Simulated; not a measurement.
## What other settings do to the phonons of TiSi (model cell, started as zinc blende)

Which inputs matter for the phonons of TiSi (model cell, started as zinc blende), and which break the run?

Program: an electronic-structure code. Level of theory: DFT PBEsol, scalar-relativistic, plane waves, PAW. Results are calculated unless marked as measured.

The structure was built from a prototype and need not be the compound's stable phase.

### Step 1. Starting point

Symmetry: F-43m, No. 216, cubic system. Conventional cell: a = 5.721 Å, b = 5.721 Å, c = 5.721 Å, α = 90.00°, β = 90.00°, γ = 90.00°. Nearest to Ti lie 4 Si at 2.48 Å. Si has 4 Ti at 2.48 Å nearest. Farther neighbours are not listed.

### Step 2. Modes at Γ

The cell comes from relaxations at this level that are not shown. The zone centre comes first: it holds the modes that light can see, as far as symmetry allows. No field response is asked, and the gap on the mesh is small against the smearing.

The input, input.yaml:

```yaml
crystal:
  lattice:
    - [0.0, 2.8603676107, 2.8603676107]
    - [2.8603676107, 0.0, 2.8603676107]
    - [2.8603676107, 2.8603676107, 0.0]
  atoms:
    - { symbol: Ti, position: [0.0, 0.0, 0.0] }
    - { symbol: Si, position: [0.25, 0.25, 0.25] }
kpoints:
  mp_grid: { grid: [12, 12, 12] }
hamiltonian:
  xc: pbesol
scf:
  occupations: { method: gaussian, width: 0.1 }
output:
  eigenvalues: true
phonons:
  method: dfpt
```

Command:

```bash
$ dft run input.yaml --threads 4 --pin off --max-ram 7168MiB --backend cpu --events-out ev --progress --plain --runs-dir out
```

Numbers of over 12 decimals in the logs are rounded to 6 here.

What it wrote:

```text
zone centre: on kpoints.mp_grid the ground state, and the responses unless they are solved on pairs of k-points, stand on 163 of the mesh's 1728 k-points, reduced under 8 symmetry operations, with k and −k counted as one. Each operation leaves every solved displacement unchanged or reverses it
Engine: dft, aarch64-unknown-linux-gnu
Pseudopotentials: kind: paw
Pseudopotential: Ti, paw, valence charge 12, recommended cutoff 420 eV (normal), Ti.paw
Pseudopotential: Si, paw, valence charge 4, recommended cutoff 420 eV (normal), Si.paw
Functional definition: PBEsol
  exchange = pbesol_x
  correlation = pbesol_c
Crystal: 2 atoms, lattice volume = 46.805 Å³
Basis set: ecut = 420 eV, 941 PW (Γ), exchange–correlation on 60×60×60 points (8 copies of the dense FFT grid, shifted against one another)
Bands: 12, of which v1, the nominal top of the filled ones, is band 8 counted from 1 (7 counted from 0)
Symmetry: 24 space group operations
k-points: 163 of 1728 (irreducible under 8 space group operations, time reversal used)
Non-local potential: Ti, projectors of the file, l = 0: 3, l = 1: 2, l = 2: 3, l = 3: 1
Non-local potential: Si, projectors of the file, l = 0: 2, l = 1: 2, l = 2: 2
PAW form: soft (Blöchl's): semilocal exchange-correlation on the pseudo side does not see the compensation charge
PAW frozen core: Ti, regenerated for the run's functional, and the local potential with it (the file was generated under x = pbe(κ = 0.804, μ = 0.219515), c = pbe(β = 0.066725))
PAW frozen core: Si, regenerated for the run's functional, and the local potential with it (the file was generated under x = pbe(κ = 0.804, μ = 0.219515), c = pbe(β = 0.066725))
PAW one-centre angular grid: Ti, 590 points (default); XC on 64 Gauss nodes
PAW one-centre angular grid: Si, 110 points (default); XC on 64 Gauss nodes
Initial density: superposition of atomic densities (neutral atoms: chi_scale 0, normalization atom), corrected by the library's trained network
Initial wavefunctions: pseudopotential atomic-orbital guess
Functional: x = pbesol(κ = 0.804, μ = 0.123457), c = pbesol(β = 0.046)
SCF iter   1: F=—  HF=-3094.043049 eV  |F-HF|=—  |Δ(HF+E_count)|=         —  Δρ=7.89e-3  dr2=3.64e-2  ethr=1.77e-3  ⟨swp⟩=5.1  Hψ=10913  notcnv=0
preconditioner: auto → Kerker (q_TF=auto, 2.281 Å⁻¹)  [metal: Δε(μ)=0.065 eV  Ē_g=4.432 eV  σ=0.100 eV  W_gap=0.35  n_scr=14 (ndim 8)  ℏωp=15.4 eV  f_vac=0.000  D(μ)=0.28/eV (n_scr^D=0)]
SCF iter   2: F=—  HF=-3094.039468 eV  |F-HF|=—  |Δ(HF+E_count)|=   3.58e-3  Δρ=3.23e-3  dr2=6.40e-3  ethr=2.27e-4  ⟨swp⟩=1.7  Hψ=3457  notcnv=0
SCF iter   3: F=—  HF=-3094.038898 eV  |F-HF|=—  |Δ(HF+E_count)|=   5.70e-4  Δρ=4.94e-4  dr2=1.51e-4  ethr=4.00e-5  ⟨swp⟩=2.0  Hψ=2260  notcnv=0
SCF iter   4: F=—  HF=-3094.038921 eV  |F-HF|=—  |Δ(HF+E_count)|=   2.34e-5  Δρ=1.38e-4  dr2=1.64e-5  ethr=9.46e-7  ⟨swp⟩=2.1  Hψ=2582  notcnv=0
SCF iter   5: F=—  HF=-3094.038921 eV  |F-HF|=—  |Δ(HF+E_count)|=   3.44e-7  Δρ=3.64e-5  dr2=8.98e-7  ethr=1.02e-7  ⟨swp⟩=1.0  Hψ=1956  notcnv=0
SCF iter   6: F=—  HF=-3094.038921 eV  |F-HF|=—  |Δ(HF+E_count)|=   5.46e-7  Δρ=8.35e-6  dr2=2.92e-8  ethr=5.61e-9  ⟨swp⟩=2.0  Hψ=2487  notcnv=0
SCF iter   7: F=—  HF=-3094.038921 eV  |F-HF|=—  |Δ(HF+E_count)|=   2.60e-8  Δρ=1.80e-6  dr2=2.05e-9  ethr=1.82e-10  ⟨swp⟩=2.5  Hψ=2532  notcnv=0
SCF iter   8: F=—  HF=-3094.038921 eV  |F-HF|=—  |Δ(HF+E_count)|=  2.51e-10  Δρ=3.20e-7  dr2=4.47e-11  ethr=1.28e-11  ⟨swp⟩=2.0  Hψ=2394  notcnv=0
SCF iter   9: F=-3094.038921 eV  HF=-3094.038921 eV  |F-HF|=9.09e-13  |Δ(HF+E_count)|=  8.64e-12  Δρ=6.16e-8  dr2=2.83e-12  ethr=1.00e-12  ⟨swp⟩=5.0  Hψ=7242  notcnv=0
SCF 1 converged in 9 iterations: F = -3094.038921 eV  dr2 = 2.83e-12
  greatest PAW one-centre occupation: 0.999 electrons in one spin orbital (limit 2), on the Ti atom at site 0 (counted from 0), in its partial waves of l = 0
DFPT response loops at Γ: preconditioner auto → Kerker (q_TF=auto, 2.281 Å⁻¹) (partly filled bands, converged f_vac=0.000); β = 1.00, the filter's whole step (`scf.mixing.beta` (0.50) is not read by the response loops under this deck's `scf.mixing.preconditioner`; to damp them name `kerker` or `kerker_dos`, under which they read `scf.mixing.beta`, and type it under 1.00, their step now; both keys bind the ground state too); Broyden in place of MSR1
SCF converged after 9 iterations
Free energy (F): -3094.038921 eV
Harris-Foulkes:  -3094.038921 eV  (|F-HF|=9.09e-13)
Internal energy: -3094.037008 eV  (E = F + TS)
E sigma→0 (E₀):  -3094.037964 eV
Entropy (-TS):   -0.001914 eV (-0.957 meV/atom)
Fermi energy:    6.169634 eV
--- Per-component energies (eV) ---
  E_band       = -232.901713
  E_kinetic    = 309.691414
  E_local      = -1259.224396  (includes V_loc(G=0)·N_el)
  E_nonlocal   = 37.674231
  E_hartree    = 508.870738
  E_xc         = -149.542832
  E_vxc        = -165.791299  (∫ρ·V_xc dr)
  E_paw        = -1521.543382  (= ΣΔE_a)
  E_vpaw       = -172.993230  (= ΣTr[D̂ρ^β])
  E_aug_tail   = 0.000111  (compensation charges beyond the density's cutoff)
  E_ewald      = -1020.133837
  E_core_change = 0.170945  (= ΣΔE_core)
  E_smearing   = -0.001914  (= −TS)
  E_closure    = 0.000000  (closes the sum)
  Σ components = -3094.038921   (vs F -3094.038921, Δ=0.00e0)
--- Band table (eV; the first three rows and the last of 163) ---
  k-point 0: bands = [... 4 lower, -1.8644, 5.1551, 5.1551, 5.1551, 7.1996, 7.1996, 11.9191, 12.5176]
  k-point 1: bands = [... 4 lower, -1.7864, 5.0523, 5.1834, 5.1834, 7.1811, 7.1811, 11.5255, 12.3340]
  k-point 2: bands = [... 4 lower, -1.5610, 4.7773, 5.2557, 5.2557, 7.1496, 7.1496, 10.4716, 11.9346]
  k-point 162: bands = [... 4 lower, 0.2583, 4.2134, 4.8155, 5.9000, 6.3164, 7.2145, 7.7928, 8.4057]
--- Phonons (Γ-DFPT): 2 representative perturbations + reference, on 163 of 1728 k-points (Σ response iterations 6) ---
  k mesh reduced under 8 symmetry operations, with k and −k counted as one. Each operation leaves every solved displacement unchanged or reverses it
  ASR residual: 1.237e-5 → 0.000e0 eV/Å²; symmetrization residual: 4.648e-6 eV/Å²
  ASR residual per site (eV/Å²): 1.24e-5 7.26e-6
  Γ frequencies (cm⁻¹): 0.00 0.00 0.00 324.10 324.10 324.10
  non-analytic LO–TO correction: not included (Born effective charges unavailable; polar crystals: no LO–TO splitting at Γ)
```

Run time: 6.6 s. Hardware: 4 threads of Arm Neoverse V2, shared host; peak memory 0.59 GiB; 24 s of CPU time.

This step gave:

```yaml
volume_per_atom: 23.40 Å³
gap_on_the_k_mesh: 0.04239 eV
sum_rule_residual_before_enforcement: 1.24e-5 eV/Å²
point_group: -43m
highest_optical_mode_at_the_zone_centre_no_lo_to_term: 324.1 cm⁻¹
lowest_optical_zone_centre_mode: 324.1 cm⁻¹
```

Without the LO-TO term. Patterns of degenerate modes are one choice out of their space. The modes at Γ (shares of kinetic energy by element, %):

```
mode  frequency (cm⁻¹)  symmetry  Ti %  Si %
   1               0.0  acoustic    63    37
   2               0.0  acoustic    63    37
   3               0.0  acoustic    63    37
   4             324.1        T2    37    63
   5             324.1        T2    37    63
   6             324.1        T2    37    63
```

Displacements in mode 6 (324.1 cm⁻¹), the largest set to 1:
```
Ti1  0.00 -0.59  0.00
Si2  0.00  1.00  0.00
```

Before it was imposed, the acoustic sum rule was missed by 1.2e-5 eV/Å². Small misses are needed for a sound result but don't prove that mesh and cutoff are converged. The lowest optical mode is real, 324 cm⁻¹.

### Step 3. Response at finite wavevector

Stability and thermal properties need the whole zone. Linear response on a 4×4×4 q mesh gives force constants as far as a supercell of that size would.

Edit input.yaml of step 2 so:

```diff
@@ -18 +18,8 @@
   method: dfpt
+  qmesh: [4, 4, 4]
+  temperatures: { t_max: 1000, t_step: 50 }
+  qpath:
+    path:
+      - [[0.0, 0.0, 0.0], [-0.5, -0.5, 0.0], [-0.375, -0.375, 0.25]]
+      - [[-0.375, 0.0, 0.375], [0.0, 0.0, 0.0], [0.0, 0.0, 0.5], [-0.5, -0.25, 0.25], [-0.5, -0.5, 0.0]]
+    npoints: 10
```

What it wrote:

```text
Warning: phonons: the dynamical matrix that this run interpolates holds no multipole term above the dipole-dipole one, and a site of this crystal is no centre of inversion, so its interpolated transverse optical and acoustic branches and sound speeds can stay off near Gamma, and the density of states and the thermodynamics with them. What a run solves at a wave vector of phonons.qpoints, Gamma apart, where the deck admits one, is free of this, and under fd what a larger phonons.supercell samples
[...]
Crystal: 2 atoms, lattice volume = 46.805 Å³
Basis set: ecut = 420 eV, 941 PW (Γ), exchange–correlation on 60×60×60 points (8 copies of the dense FFT grid, shifted against one another)
Bands: 12, of which v1, the nominal top of the filled ones, is band 8 counted from 1 (7 counted from 0)
Symmetry: 24 space group operations
k-points: 72 of 1728 (time reversal used)
[...]
SCF iter   1: F=—  HF=-3094.043091 eV  |F-HF|=—  |Δ(HF+E_count)|=         —  Δρ=7.89e-3  dr2=3.64e-2  ethr=1.77e-3  ⟨swp⟩=5.1  Hψ=4801  notcnv=0
[...]
SCF iter   9: F=-3094.038921 eV  HF=-3094.038921 eV  |F-HF|=4.55e-13  |Δ(HF+E_count)|=  9.09e-12  Δρ=6.17e-8  dr2=2.83e-12  ethr=1.00e-12  ⟨swp⟩=5.0  Hψ=3196  notcnv=0
SCF 1 converged in 9 iterations: F = -3094.038921 eV  dr2 = 2.83e-12
[...]
iter 1 solved again at ethr=7.74e-8 eV; its pass at ethr=3.10e-3 eV (dr2=1.24e-5 eV) is discarded
SCF iter   1: F=—  HF=-3094.038922 eV  |F-HF|=—  |Δ(HF+E_count)|=         —  Δρ=4.59e-7  dr2=9.37e-11  ethr=7.74e-8  ⟨swp⟩=3.0  Hψ=7281  notcnv=0
eigensolver tolerance schedule: the retry pair's looser diagonalisation over-reported the residual by 132152.35 of it (diagonalisation noise at an unbounded share of the residual, at the tolerance the schedule requests for it); recorded, not acted on — ethr = c·dr2/N_el stays at c = 1.0e-1
[...]
SCF iter   2: F=—  HF=-3094.038921 eV  |F-HF|=—  |Δ(HF+E_count)|=   1.14e-6  Δρ=2.55e-7  dr2=3.21e-11  ethr=1.00e-12  ⟨swp⟩=3.1  Hψ=1917  notcnv=0
[...]
SCF iter   8: F=-3094.038921 eV  HF=-3094.038921 eV  |F-HF|=4.55e-13  |Δ(HF+E_count)|=    0.00e0  Δρ=5.02e-9  dr2=1.16e-14  ethr=1.00e-12  ⟨swp⟩=1.0  Hψ=2016  notcnv=0
SCF 2 converged in 8 iterations: F = -3094.038921 eV  dr2 = 1.16e-14
k-points: 280 of 1728 (irreducible under 4 space group operations, time reversal used)
[...]
SCF iter   7: F=-3094.038311 eV  HF=-3094.038311 eV  |F-HF|=9.09e-13  |Δ(HF+E_count)|=  2.00e-11  Δρ=4.95e-8  dr2=7.96e-13  ethr=1.00e-12  ⟨swp⟩=3.0  Hψ=10702  notcnv=0
SCF 3 converged in 7 iterations: F = -3094.038311 eV  dr2 = 7.96e-13
NSCF: frozen V_eff on 280 k-points
[...]
DFPT response loops at Γ: preconditioner auto → none (the input reference at scf.mixing.eps_inf says where Resta's filter doesn't serve); β = 0.50; Broyden in place of MSR1
── the response to a field inside a basis, on 14×14×14 k-points: an SCF that follows is theirs, and a resumed run solves both again ──
Bands: 9, of which v1, the nominal top of the filled ones, is band 8 counted from 1 (7 counted from 0)
k-points: 280
[...]
Eigensolver: Dense (280 Hₖ)
SCF iter   1: F=—  HF=-3094.037050 eV  |F-HF|=—  |Δ(HF+E_count)|=         —  Δρ=6.12e-5  dr2=9.58e-7  ethr=1.00e-1
[...]
SCF iter   4: F=-3094.037050 eV  HF=-3094.037050 eV  |F-HF|=2.15e-9  |Δ(HF+E_count)|=   2.23e-7  Δρ=7.71e-6  dr2=1.09e-8  ethr=4.09e-9
SCF 1 converged in 4 iterations: F = -3094.037050 eV  dr2 = 1.09e-8
[...]
DFPT response loops at q = (0, 0, 0) (fractional): preconditioner auto → Kerker (q_TF=auto, 2.281 Å⁻¹) (partly filled bands, converged f_vac=0.000); β = 1.00, the filter's whole step (`scf.mixing.beta` (0.50) is not read by the response loops under this deck's `scf.mixing.preconditioner`; to damp them name `kerker` or `kerker_dos`, under which they read `scf.mixing.beta`, and type it under 1.00, their step now; both keys bind the ground state too); Broyden in place of MSR1
[...]
SCF converged after 9 iterations
Free energy (F): -3094.038921 eV
[...]
Internal energy: -3094.037008 eV  (E = F + TS)
E sigma→0 (E₀):  -3094.037964 eV
Entropy (-TS):   -0.001914 eV (-0.957 meV/atom)
Fermi energy:    6.169634 eV
[...]
--- Band table (eV; the first three rows and the last of 72) ---
  k-point 0: bands = [... 4 lower, -1.8644, 5.1551, 5.1551, 5.1551, 7.1996, 7.1996, 11.9191, 12.5176]
  k-point 1: bands = [... 4 lower, -1.7864, 5.0523, 5.1834, 5.1834, 7.1811, 7.1811, 11.5255, 12.3340]
  k-point 2: bands = [... 4 lower, -1.5610, 4.7773, 5.2557, 5.2557, 7.1496, 7.1496, 10.4716, 11.9346]
  k-point 71: bands = [... 4 lower, 0.2583, 4.2134, 4.8155, 5.9000, 6.3164, 7.2145, 7.7928, 8.4057]
--- Phonons (Γ-DFPT): 2 representative perturbations + reference (Σ response iterations 6) ---
  ASR residual: 1.056e-5 → 0.000e0 eV/Å²; symmetrization residual: 4.814e-6 eV/Å²
  ASR residual per site (eV/Å²): 1.06e-5 7.04e-6
  Γ frequencies (cm⁻¹): 0.00 0.00 0.00 324.10 324.10 324.10
  Unit cell's response to a homogeneous field: 3 representative field directions (Σ response iterations 15)
  ε∞ (high-frequency dielectric tensor):
       89.398913    -0.000000    -0.000000
       -0.000000    89.398913    -0.000000
       -0.000000    -0.000000    89.398913
  ε⁰ (static dielectric tensor): not given — the deck does not say what the cell's rigid motions are, and on a molecule in a box or a wire the rigid rotations would enter the sum over the modes at Γ. For a crystal or a slab, whose only rigid motions are the translations, set phonons.rigid_motions: translations.
  Born effective charges Z* (e; rows j = field, columns β = displacement):
    site 0:
         6.18513    0.00000    0.00000
        -0.00000    6.18513    0.00000
         0.00000    0.00000    6.18513
    site 1:
        -6.18513   -0.00000   -0.00000
         0.00000   -6.18513   -0.00000
        -0.00000   -0.00000   -6.18513
  Z* charge neutrality: 3.242e-4 e pre-enforcement
  solved inside a basis spanned on the 12×12×12 k-mesh, on 14×14×14 k-points transformed towards the longest dipole: ε∞ is read to err by 3.6e-1, Z* by 3.3e-2 e; Z* is corrected for what the basis lacks
  optical modes at Γ without the LO–TO term, one row a degenerate level:
      ω (cm⁻¹)  modes    IR ((D/Å)²/amu)
        324.10      3           149.5925
  optical modes at Γ + LO–TO along q̂ = [1.0000, 0.0000, 0.0000]:
      ω (cm⁻¹)  modes    IR ((D/Å)²/amu)
        324.10      2            99.7283
        361.19      1            49.8642
  optical modes at Γ + LO–TO along q̂ = [0.0000, 1.0000, 0.0000]:
      ω (cm⁻¹)  modes    IR ((D/Å)²/amu)
        324.10      2            99.7283
        361.19      1            49.8642
  optical modes at Γ + LO–TO along q̂ = [0.0000, 0.0000, 1.0000]:
      ω (cm⁻¹)  modes    IR ((D/Å)²/amu)
        324.10      2            99.7283
        361.19      1            49.8642
--- Phonons (arbitrary-q DFPT): 8 irreducible q on the 4×4×4 mesh ---
  q = [0.0000, 0.0000, 0.0000] (star 1, of the zone-centre solve; hermiticity 1.41e-6, symmetrization 1.07e-12): -0.00 -0.00 0.00 324.10 324.10 324.10
  q = [0.0000, 0.0000, 0.2500] (star 8, 2 solved perturbations on 936 of 1728 k-point pairs; hermiticity 6.48e-7, symmetrization 4.38e-13): -49.05 -49.05 100.15 331.38 331.38 358.36
[...]
q = [0.0000, 0.2500, 0.2500] (star 6, 4 solved perturbations in 1608 linear systems a pass and spin channel, the states on 510 of 1728 k-point pairs; hermiticity 6.69e-7, symmetrization 3.87e-13): -69.10 -69.10 121.60 323.86 323.86 353.88
[...]
sum rule: each row above includes the acoustic sum rule's correction from the zone centre's row sums; it moved no ω² by more than (0.26 cm⁻¹)²
  mesh force constants: q→R imaginary residual 2.97e-18; ASR residual 1.056e-5 → 0.000e0 eV/Å²; symmetrization residual 4.441e-15 eV/Å²
  interpolated dispersion: 63 rows × 6 modes
  density of states and harmonic sums: on the 20×20×20 q-mesh, interpolated from the force constants of a 4×4×4 supercell (with the dipole–dipole term)
  largest difference from the sums on the solved wave vectors: F 4.11e-3 eV, S 5.45e-6 and C_V 1.35e-6 eV/K
  zero-point energy: 0.070730 eV/cell   skipped modes (ω ≤ 0): 513, of them read as no rigid motion or as one in doubt: 510 (2.000e0 modes/cell left out, lowest -106.14 cm⁻¹)   left out of the sums: 3.33e-1 of the cell's modes: C_V's classical limit lies that fraction below 3 k_B per atom; for a crystal, a wire or a layer, F and S can be off by more, and a phonons.interpolated_qmesh denser along its periods is the remedy for the sampling
```

Elapsed: 3 min, on 4 threads; peak memory 2.3 GiB.

Numbers from this step:

- sum-rule residual before enforcement: 1.06e-5 eV/Å²
- lowest frequency on the path: -105.7 cm⁻¹
- highest frequency on the path or at a solved wavevector: 363.5 cm⁻¹
- lowest mode on the q mesh (acoustic modes at Γ apart): -101.0 cm⁻¹

Frequencies (cm⁻¹) solved at each irreducible wavevector; negative means imaginary. Frequencies by wavevector, by row:

```
q in reciprocal lattice units  star  mode 1  mode 2  mode 3  mode 4  mode 5  mode 6
                        0 0 0     1       0       0       0   324.1   324.1   324.1
                     0 0 0.25     8     -49     -49   100.2   331.4   331.4   358.4
                     0 0 -0.5     4   -60.7   -60.7   149.7   334.8   335.8   335.8
                  0 0.25 0.25     6   -69.1   -69.1   121.6   323.9   323.9   353.9
                  0 0.25 -0.5    24   -94.3   -75.8     188   316.8   321.4   324.6
                 0 0.25 -0.25    12   -86.9   -64.6   168.6   318.1     331   334.8
                  0 -0.5 -0.5     3   -89.8   -89.8   215.2   287.1     311     311
              0.25 -0.5 -0.25     6    -101   -95.5     217   301.6   303.7   317.3
```

Symmetry leaves 8 wavevectors to solve. The lowest mode among them, the acoustic zeros apart, lies at q = (0.25, -0.5, -0.25) and is imaginary, 101.0i cm⁻¹, so the energy falls along it. Between them the interpolated path dips to 106i cm⁻¹.

(Continued in part 2 of 2.)

[Logs are printed without paths, hosts, clocks, repeated set-up lines and the standing remarks that a program may print on its own settings, such as how far it seeks lower states.]

[Hosts, paths, dates, database ids (printed as entryN), source tags and the programs' standing remarks are cut or masked in the printed files.]
